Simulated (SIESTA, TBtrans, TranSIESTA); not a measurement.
# Transport through Nb chain with one bond drawn out by 2.0 Å, part 3 of 5

How does Nb chain with one bond drawn out by 2.0 Å carry current as the voltage rises? The current runs along the third cell vector; the first and last atoms are layers of the leads.

SIESTA 5.4.2, TranSIESTA 5.4.2 and TBtrans 5.4.2; PBEsol, numerical atomic orbitals (SZP), PseudoDojo norm-conserving files converted to PSML; Green functions with half-infinite leads (the session's first sound run).

So far, transmission at the Fermi level: step 4 (T(E) at 0 V, case first run) 0.846. Also open channels of the lead: step 4 6.00.

**5. Self-consistent junction under bias, bias 0.2 V**

This step: PBEsol, numerical atomic orbitals (SZP), PseudoDojo norm-conserving files converted to PSML; open system by non-equilibrium Green functions (TranSIESTA 5.4.2).

The lower lead's level is set to +0.1 eV and the upper one's to -0.1 eV. The run starts from the density of the voltage before, since a large jump in bias often fails to converge.

Input file DEV.fdf:

```
SystemLabel DEV
NumberOfAtoms 12
NumberOfSpecies 1
%block ChemicalSpeciesLabel
  1 41 Nb
%endblock ChemicalSpeciesLabel
LatticeConstant 1.0 Ang
%block LatticeVectors
  9.000000 0.000000 0.000000
  0.000000 9.000000 0.000000
  0.000000 0.000000 30.200000
%endblock LatticeVectors
AtomicCoordinatesFormat Ang
%block AtomicCoordinatesAndAtomicSpecies
  4.500000 4.500000 1.175000 1
  4.500000 4.500000 3.525000 1
  4.500000 4.500000 5.875000 1
  4.500000 4.500000 8.225000 1
  4.500000 4.500000 10.575000 1
  4.500000 4.500000 12.925000 1
  4.500000 4.500000 17.275000 1
  4.500000 4.500000 19.625000 1
  4.500000 4.500000 21.975000 1
  4.500000 4.500000 24.325000 1
  4.500000 4.500000 26.675000 1
  4.500000 4.500000 29.025000 1
%endblock AtomicCoordinatesAndAtomicSpecies
XC.Functional GGA
XC.Authors PBEsol
PAO.BasisSize SZP
PAO.EnergyShift 0.01 Ry
PAO.SplitNorm 0.15
Mesh.Cutoff 300 Ry
ElectronicTemperature 300 K
Spin non-polarized
MaxSCFIterations 120
SCF.MustConverge true
SCF.DM.Tolerance 0.002
SCF.H.Tolerance 0.03 eV
TS.SCF.DM.Tolerance 0.0001
TS.SCF.H.Tolerance 3.675e-04 Ry
SCF.Mixer.Method Pulay
SCF.Mixer.Weight 0.1
SCF.Mixer.History 4
WriteMullikenPop 1
%block kgrid.MonkhorstPack
  1 0 0 0.0
  0 1 0 0.0
  0 0 5 0.0
%endblock kgrid.MonkhorstPack
%block TS.Elecs
  Left
  Right
%endblock TS.Elecs
%block TS.Elec.Left
  HS ELEC.TSHS
  DM-init bulk
  chemical-potential Left
  semi-inf-direction -A3
  electrode-position 1
  bulk true
  Eta 0.0001 eV
  Out-of-core true
  tbt.Out-of-core false
%endblock TS.Elec.Left
%block TS.Elec.Right
  HS ELEC.TSHS
  DM-init bulk
  chemical-potential Right
  semi-inf-direction +A3
  electrode-position end -1
  bulk true
  Eta 0.0001 eV
  Out-of-core true
  tbt.Out-of-core false
%endblock TS.Elec.Right
%block TS.ChemPots
  Left
  Right
%endblock TS.ChemPots
%block TS.ChemPot.Left
  mu V/2
  contour.eq
    begin
      C-Left
      T-Left
    end
%endblock TS.ChemPot.Left
%block TS.Contour.C-Left
  part circle
  from -80.0 eV + V/2 to -10 kT + V/2
  points 40
  method g-legendre
%endblock TS.Contour.C-Left
%block TS.Contour.T-Left
  part tail
  from prev to inf
  points 10
  method g-fermi
%endblock TS.Contour.T-Left
%block TS.ChemPot.Right
  mu -V/2
  contour.eq
    begin
      C-Right
      T-Right
    end
%endblock TS.ChemPot.Right
%block TS.Contour.C-Right
  part circle
  from -80.0 eV - V/2 to -10 kT - V/2
  points 40
  method g-legendre
%endblock TS.Contour.C-Right
%block TS.Contour.T-Right
  part tail
  from prev to inf
  points 10
  method g-fermi
%endblock TS.Contour.T-Right
TS.Elecs.Neglect.Principal true
TS.Contours.Eq.Pole 2.5 eV
%block TS.Contours.nEq
  neq
%endblock TS.Contours.nEq
%block TS.Contour.nEq.neq
  part line
  from -|V|/2 - 5 kT to |V|/2 + 5 kT
  delta 0.02 eV
  method mid-rule
%endblock TS.Contour.nEq.neq
SaveElectrostaticPotential true
DM.UseSaveDM true
SolutionMethod transiesta
TS.Voltage 0.2 eV
TS.SCF.dQ.Converge false
TS.Contours.nEq.Eta 0.005 eV
```

Launch:

```
$ OMP_NUM_THREADS=1 mpirun -n 4 siesta DEV.fdf > main.scf0.2.out
```

Log:

```text
[set-up: chosen lines alone; mixer, timer, moment and ruler lines and repeats of a warning are left out throughout]
                           *  WELCOME TO SIESTA  *
reinit: Reading from file DEV.fdf
reinit: System Label: DEV
Semicore shell(s) with  8 electrons included in the valence for Nb
# WARNING: This information might be incomplete!
siesta: System type = chain
initatomlists: Number of atoms, orbitals, and projectors:     12   156   216
redata: Spin configuration                          = none
redata: Mesh Cutoff                                 =   300.0000 Ry
redata: Max. number of SCF Iter                     =      120
Total number of electrons:   156.000000
siesta: k-grid: Number of k-points = 3
ts: Voltage                                         =    0.2000 Volts
ts: Electronic temperature                          =  300.000000 K
ts: Solution method                                 =    BTD
ts:           >> Electrodes <<
ts: >> Left
ts:   Semi-infinite direction for electrode         = negative wrt. E3
ts:   Chemical shift                                =    0.100000 eV
ts:   Electronic temperature                        =  300.000000 K
ts:   Bulk H, S in electrode region                 =    T
ts: >> Right
ts:   Semi-infinite direction for electrode         = positive wrt. E3
ts:   Chemical shift                                =   -0.100000 eV
ts:   Electronic temperature                        =  300.000000 K
ts:   Bulk H, S in electrode region                 =    T
ts:            >> Residual contour <<
ts:    Number of poles                              =   16
ts:    Number of poles                              =   16
ts:          >> Equilibrium contour <<
ts:         >> non-Equilibrium contour <<
 Left principal cell is perfect!
 Right principal cell is perfect!
Attempting to read DM, EDM from TSDE file... Succeeded...
                     *  WELCOME TO TRANSIESTA  *
InitMesh: MESH = 96 x 96 x 320 = 2949120
InitMesh: Mesh cutoff (required, used) =   300.000   310.305 Ry
[...]
transiesta: Charge distribution, target =    156.00000
Total charge                  [Q]  :    156.02057
Device                        [D]  :     51.10412
Left                          [E1] :    51.13080
Left                 / device [C1] :     0.89282
Right                         [E2] :    51.13080
Right                / device [C2] :     0.89284
Other                         [O]  :      0.86920
Excess charge                [dQ]  :  2.05713E-02
ts-q:         D        E1        C1        E2        C2         dQ
ts-q:    51.021    51.131     0.942    51.131     0.818 -0.886E-01
[...]
iscf     Eharris(eV)        E_KS(eV)     FreeEng(eV)     dDmax    Ef(eV) dHmax(eV)
ts-scf:    1   -25892.331554   -25904.060773   -25904.060773  0.214104 -3.674675  8.555418
ts-q:    51.273    51.131     0.009    51.131     1.136 -0.452E+00
ts-scf:    2   -25545.513799   -25799.999648   -25799.999648  0.986441 -3.674675 36.036061
ts-q:    52.032    51.131     0.988    51.131     0.952  0.110E+01
ts-scf:    3   -25948.891098   -25912.678084   -25912.678084  0.536847 -3.674675 12.516327
ts-q:    50.742    51.131     0.937    51.131     0.915 -0.275E+00
ts-scf:    4   -25897.878269   -25907.869860   -25907.869860  0.186855 -3.674675  9.929478
ts-q:    51.286    51.131     0.923    51.131     0.900  0.240E+00
ts-scf:    5   -25912.837227   -25911.092984   -25911.092984  0.135079 -3.674675  3.899332
ts-q:    50.981    51.131     0.899    51.131     0.867 -0.122E+00
ts-scf:    6   -25904.550150   -25908.950186   -25908.950186  0.148978 -3.674675  2.812460
ts-q:    51.093    51.131     0.901    51.131     0.884  0.871E-02
ts-scf:    7   -25911.114781   -25910.135747   -25910.135747  0.050090 -3.674675  0.470736
ts-q:    51.139    51.131     0.899    51.131     0.881  0.500E-01
ts-scf:    8   -25910.268062   -25910.213696   -25910.213696  0.024318 -3.674675  0.611426
ts-q:    51.051    51.131     0.896    51.131     0.882 -0.407E-01
ts-scf:    9   -25909.404017   -25909.832463   -25909.832463  0.012513 -3.674675  0.653369
ts-q:    51.100    51.131     0.901    51.131     0.885  0.167E-01
ts-scf:   10   -25910.588958   -25910.210382   -25910.210382  0.010364 -3.674675  0.084128
ts-q:    51.108    51.131     0.899    51.131     0.887  0.245E-01
ts-scf:   11   -25910.271608   -25910.241150   -25910.241150  0.005798 -3.674675  0.138722
ts-q:    51.105    51.131     0.900    51.131     0.886  0.210E-01
[... further lines left out ...]
ts-q:    51.106    51.131     0.900    51.131     0.886  0.219E-01
ts-scf:   15   -25910.235880   -25910.228348   -25910.228348  0.000545 -3.674675  0.015190
ts-q:    51.106    51.131     0.899    51.131     0.886  0.225E-01
ts-scf:   16   -25910.225522   -25910.226862   -25910.226862  0.000470 -3.674675  0.033480
ts-q:    51.106    51.131     0.899    51.131     0.886  0.220E-01
ts-scf:   17   -25910.227300   -25910.227163   -25910.227163  0.000357 -3.674675  0.016082
ts-q:    51.103    51.131     0.899    51.131     0.886  0.186E-01
ts-scf:   18   -25910.176538   -25910.202150   -25910.202150  0.000752 -3.674675  0.018981
ts-q:    51.102    51.131     0.899    51.131     0.886  0.185E-01
ts-scf:   19   -25910.230317   -25910.216278   -25910.216278  0.000773 -3.674675  0.022907
ts-q:    51.105    51.131     0.899    51.131     0.886  0.213E-01
ts-scf:   20   -25910.231515   -25910.223658   -25910.223658  0.000438 -3.674675  0.011123
ts-q:    51.104    51.131     0.899    51.131     0.886  0.205E-01
ts-scf:   21   -25910.214018   -25910.218908   -25910.218908  0.000194 -3.674675  0.005884
ts-q:    51.105    51.131     0.899    51.131     0.886  0.208E-01
ts-scf:   22   -25910.219502   -25910.219197   -25910.219197  0.000191 -3.674675  0.007700
ts-q:    51.105    51.131     0.899    51.131     0.886  0.209E-01
ts-scf:   23   -25910.220539   -25910.219843   -25910.219843  0.000081 -3.674675  0.007742
ts-q:    51.103    51.131     0.899    51.131     0.886  0.188E-01
ts-scf:   24   -25910.206052   -25910.213162   -25910.213162  0.000385 -3.674675  0.021369
ts-q:    51.105    51.131     0.899    51.131     0.886  0.206E-01
ts-scf:   25   -25910.224973   -25910.218899   -25910.218899  0.000420 -3.674675  0.003500
ts-q:    51.105    51.131     0.899    51.131     0.886  0.206E-01
ts-scf:   26   -25910.217956   -25910.218429   -25910.218429  0.000029 -3.674675  0.003100
SCF Convergence by DM+H criterion
max |DM_out - DM_in|         :     0.0000294018
max |H_out - H_in|      (eV) :     0.0031000425
     Q(TS) - Q(dev)          :     0.0206243841
SCF cycle converged after 26 iterations
[...]
siesta: E_KS(eV) =           -20254.1032
[...]
Max    2.357832    constrained
[...]
Max    2.357832    constrained
[...]
transiesta: Charge distribution, target =    156.00000
Total charge                  [Q]  :    156.02062
Device                        [D]  :     51.10452
Left                          [E1] :    51.13080
Left                 / device [C1] :     0.89925
Right                         [E2] :    51.13080
Right                / device [C2] :     0.88606
Other                         [O]  :      0.86920
Excess charge                [dQ]  :  2.06244E-02
[...]
siesta: Final energy (eV):
siesta:  Band Struct. =   -4204.698545
siesta:       Kinetic =    5981.139267
siesta:       Hartree =   14233.293599
siesta:         Edftu =       0.000000
siesta:       Eso     =       0.000000
siesta:    Ext. field =       0.000000
siesta:         Exch. =   -3897.840177
siesta:         Corr. =    -305.972832
siesta:     Bulk bias =       0.000000
siesta:   Exch.-corr. =   -4203.813009
siesta:  Ion-electron =  -35478.299174
siesta:       Ion-ion =    -786.423884
siesta:       Ekinion =       0.000000
siesta: D3 dispersion =       0.000000
siesta:         Total =  -20254.103202
ts:         E-dN  =       0.143579
ts:     Band Stru =   -1402.607806
ts:       Kinetic =    1994.335125
ts:      Ion-elec =  -37147.610259
ts:         Total =  -25910.218429
siesta:         Fermi =      -3.674675
siesta: Atomic forces (eV/Ang):
siesta:      1    0.000000   -0.000000   -0.080544
siesta:      2    0.000000   -0.000000    0.016790
siesta:      3    0.000000    0.000000    0.280723
siesta:      4   -0.000000   -0.000000    0.213814
siesta:      5    0.000000   -0.000000    2.227260
siesta:      6    0.000000   -0.000000   -2.319337
siesta:      7   -0.000000   -0.000000    2.168815
siesta:      8   -0.000000    0.000000   -2.357832
siesta:      9    0.000000    0.000000    0.008996
siesta:     10    0.000000   -0.000000   -0.155243
siesta:     11   -0.000000    0.000000   -0.009002
siesta:     12   -0.000000   -0.000000   -0.100429
siesta: ----------------------------------------
siesta:    Tot    0.000000   -0.000000   -0.105989
[...]
WARNING: BASIS_ENTHALPY and BASIS_HARRIS_ENTHALPY files are deprecated. They will be removed in future releases.
[...]
Mulliken Atomic Populations:
Atom #   charge [q] valence [e]  Species
     1     0.000000   13.000000  Nb
     2    -0.000011   13.000011  Nb
     3    -0.009944   13.009944  Nb
     4    -0.005071   13.005071  Nb
     5    -0.086154   13.086154  Nb
     6     0.080799   12.919201  Nb
     7     0.091821   12.908179  Nb
     8    -0.083636   13.083636  Nb
     9    -0.001106   13.001106  Nb
    10    -0.007318   13.007318  Nb
    11    -0.000003   13.000003  Nb
    12    -0.000000   13.000000  Nb
--------------------
 Total    -0.020624
[...]
dhscf: Vacuum level (max, mean) =    0.043960   -0.090550 eV
[...]
Job completed
Job completed
```

The job ended after 27 s (4 MPI ranks of Arm Neoverse V1, shared host; peak memory 1.1 GiB).

Electrostatic, mean over the points within 1.5 Å of the atoms' projections. The potential energy less that at 0 V, bias 0.2 V by z:

z (Å), potential energy less that at 0 V, bias 0.2 V (eV) and a bar from the least value:
```
        0      0.100 ############################
        1      0.099 ############################
        2      0.097 ############################
        3      0.096 ###########################
        4      0.095 ###########################
        5      0.095 ###########################
        6      0.096 ###########################
        7      0.099 ############################
        8      0.105 #############################
        9      0.099 ############################
       10      0.096 ###########################
       11      0.092 ###########################
       12      0.077 #########################
       13      0.115 ##############################
       14      0.060 #######################
       15      0.004 ###############
       16     -0.046 ########
       17     -0.109 
       18     -0.085 ###
       19     -0.082 ####
       20     -0.099 #
       21     -0.095 ##
       22     -0.107 
       23     -0.100 #
       24     -0.097 ##
       25     -0.096 ##
       26     -0.096 ##
       27     -0.097 ##
       28     -0.098 #
       29     -0.099 #
       30     -0.100 #
```

The open region is not held to a fixed charge; it ends 0.021 electron over neutrality, which is small.

**6. Transmission and current under bias, bias 0.2 V**

This step: PBEsol, numerical atomic orbitals (SZP), PseudoDojo norm-conserving files converted to PSML; open system by non-equilibrium Green functions (TBtrans 5.4.2).

The transmission is formed anew from the Hamiltonian under bias, and the current is its integral weighted by the difference of the leads' Fermi functions.

Input file TBT.fdf:

```
TS.Voltage 0.2 eV
%block TBT.k
  1 0 0 0.0
  0 1 0 0.0
  0 0 1 0.0
%endblock TBT.k
%block TBT.Contour.line
  from -2.0125 eV to 2.0125 eV
  delta 0.025 eV
  method mid-rule
%endblock TBT.Contour.line
TBT.T.Bulk true
TBT.DOS.Gf true
TBT.T.Eig 3
TBT.Elecs.Eta 0.0001 eV
TBT.DOS.A true
TBT.Current.Orb true
%include DEV.fdf
```

Launch:

```
$ OMP_NUM_THREADS=1 mpirun -n 4 tbtrans TBT.fdf > main.tbt0.2.out
```

Log:

```text
[set-up: chosen lines alone; mixer, timer, moment and ruler lines and repeats of a warning are left out throughout]
                           *  WELCOME TO TBtrans  *
reinit: Reading from file TBT.fdf
reinit: System Label: DEV
tbt: Number of transport k-points = 1
tbt: Electronic temperature (reference)             =  300.0000 K
tbt: Voltage                                        =    0.2000 Volts
tbt:           >> Electrodes <<
tbt: >> Left
tbt:   Chemical shift                               =    0.100000 eV
tbt:   Electronic temperature                       =  300.000000 K
tbt:   Electrode self-energy imaginary Eta          =  0.1000E-03 eV
tbt: >> Right
tbt:   Chemical shift                               =   -0.100000 eV
tbt:   Electronic temperature                       =  300.000000 K
tbt:   Electrode self-energy imaginary Eta          =  0.1000E-03 eV
ts:              >> TBtrans contour <<
 Left principal cell is perfect!
 Right principal cell is perfect!
Region (4): [A]-device
  [ 5 -- 8 ]
  [ 1 -- 4 ]
  [ 5 -- 7 ]
  [ 9 -- 12 ]
  [ 6 -- 8 ]
Region (3): [TRI] device region
tbt: [memory] sum of electrode and sparse: 528.750 kB
tbt: Estimated file size of DEV.TBT.nc: 1.338 MB
[...]
Currents (ensure entire Fermi function window):
Left -> Right, V [V] / I [A]: 0.200000     V / 0.652965E-05 A
Left -> Right, V [V] / P [W]: 0.200000     V / -.647950E-06 W
```

Wall time 1.4 s (4 MPI ranks); peak memory 0.19 GiB.

Numbers from this step:

| Quantity | Value |
| --- | --- |
| transmission at the Fermi level | 0.8437 |
| current | 1.31e-5 A, both spins |

One spin; bias 0.2 V. The transmission by energy, zero at the mean Fermi level:

energy (eV), transmission and a bar:
```
   -2.000      0.097 
   -1.800      0.140 #
   -1.600      0.203 ####
   -1.400      0.316 #######
   -1.200      0.472 ############
   -1.000      0.587 ################
   -0.800      0.680 ###################
   -0.600      0.743 ######################
   -0.400      0.784 #######################
   -0.200      0.814 ########################
    0.000      0.844 #########################
    0.200      0.862 #########################
    0.400      0.881 ##########################
    0.600      0.902 ###########################
    0.800      0.924 ############################
    1.000      0.946 ############################
    1.200      0.967 #############################
    1.400      0.985 ##############################
    1.600      0.997 ##############################
    1.650      0.998 ##############################
    1.800      0.983 #############################
    2.000      0.973 #############################
```

The current is 13.1 μA for both spins, so I/V is 0.843 G0. TBtrans prints one spin, half of that. By hand: Landauer's sum over the window from -0.1 to 0.1 eV: T at five even points is 0.830, 0.837, 0.844, 0.849, 0.854, Simpson's rule gives a mean of 0.843, and I ≈ 77.48 µS × 0.843 × 0.2 V = 13.1 μA, with sharp Fermi edges.

**7. The open system under bias, bias 0.4 V**

This step: PBEsol, numerical atomic orbitals (SZP), PseudoDojo norm-conserving files converted to PSML; open system by non-equilibrium Green functions (TranSIESTA 5.4.2).

The bias moves on to 0.4 V from the last converged density.

Edit DEV.fdf of step 5 so:

```diff
@@ -134,3 +134,3 @@
 SolutionMethod transiesta
-TS.Voltage 0.2 eV
+TS.Voltage 0.4 eV
 TS.SCF.dQ.Converge false
```

Launch:

```
$ OMP_NUM_THREADS=1 mpirun -n 4 siesta DEV.fdf > main.scf0.4.out
```

Log:

```text
[...]
initatomlists: Number of atoms, orbitals, and projectors:     12   156   216
siesta: k-grid: Number of k-points = 3
ts: Voltage                                         =    0.4000 Volts
Attempting to read DM, EDM from TSDE file... Succeeded...
InitMesh: MESH = 96 x 96 x 320 = 2949120
[...]
iscf     Eharris(eV)        E_KS(eV)     FreeEng(eV)     dDmax    Ef(eV) dHmax(eV)
[...]
ts-scf:   18   -25910.212836   -25910.206651   -25910.206651  0.000160 -3.674675  0.003899
ts-q:    51.105    51.131     0.905    51.131     0.879  0.196E-01
[...]
ts-q:    51.105    51.131     0.905    51.131     0.879  0.198E-01
ts-scf:   21   -25910.205427   -25910.204506   -25910.204506  0.000091 -3.674675  0.001625
[...]
SCF Convergence by DM+H criterion
max |DM_out - DM_in|         :     0.0000912477
max |H_out - H_in|      (eV) :     0.0016249009
     Q(TS) - Q(dev)          :     0.0198487410
SCF cycle converged after 21 iterations
Total charge                  [Q]  :    156.01985
Excess charge                [dQ]  :  1.98487E-02
siesta:         Total =  -20254.089278
siesta:         Fermi =      -3.674675
dhscf: Vacuum level (max, mean) =    0.131484   -0.092410 eV
Job completed
```

Wall time 23 s (4 MPI ranks); peak memory 1.1 GiB.

Electrostatic, mean over the points within 1.5 Å of the atoms' projections. The potential energy less that at 0 V, bias 0.4 V by z:

z (Å), potential energy less that at 0 V, bias 0.4 V (eV) and a bar from the least value:
```
        0      0.200 ############################
        1      0.197 ############################
        2      0.195 ############################
        3      0.192 ############################
        4      0.190 ###########################
        5      0.189 ###########################
        6      0.190 ###########################
        7      0.196 ############################
        8      0.208 #############################
        9      0.195 ############################
       10      0.191 ############################
       11      0.182 ###########################
       12      0.150 #########################
       13      0.228 ##############################
       14      0.114 ######################
       15      0.003 ###############
       16     -0.096 ########
       17     -0.221 
       18     -0.174 ###
       19     -0.167 ####
       20     -0.200 #
       21     -0.192 ##
       22     -0.215 
       23     -0.201 #
       24     -0.194 ##
       25     -0.192 ##
       26     -0.192 ##
       27     -0.194 ##
       28     -0.196 ##
       29     -0.198 ##
       30     -0.201 #
```

The open region is not held to a fixed charge; it ends 0.020 electron over neutrality, which is small.

(Part 3 of 5 ends here.)

[Logs are printed without paths, hosts, clocks, repeated set-up lines and the standing remarks that a program may print on its own settings, such as how far it seeks lower states.]

[Hosts, paths, dates, database ids (printed as entryN), source tags and the programs' standing remarks are cut or masked in the printed files.]

[The hand estimate by Mott's formula is printed only where it lies within 25 % of the full integral.]
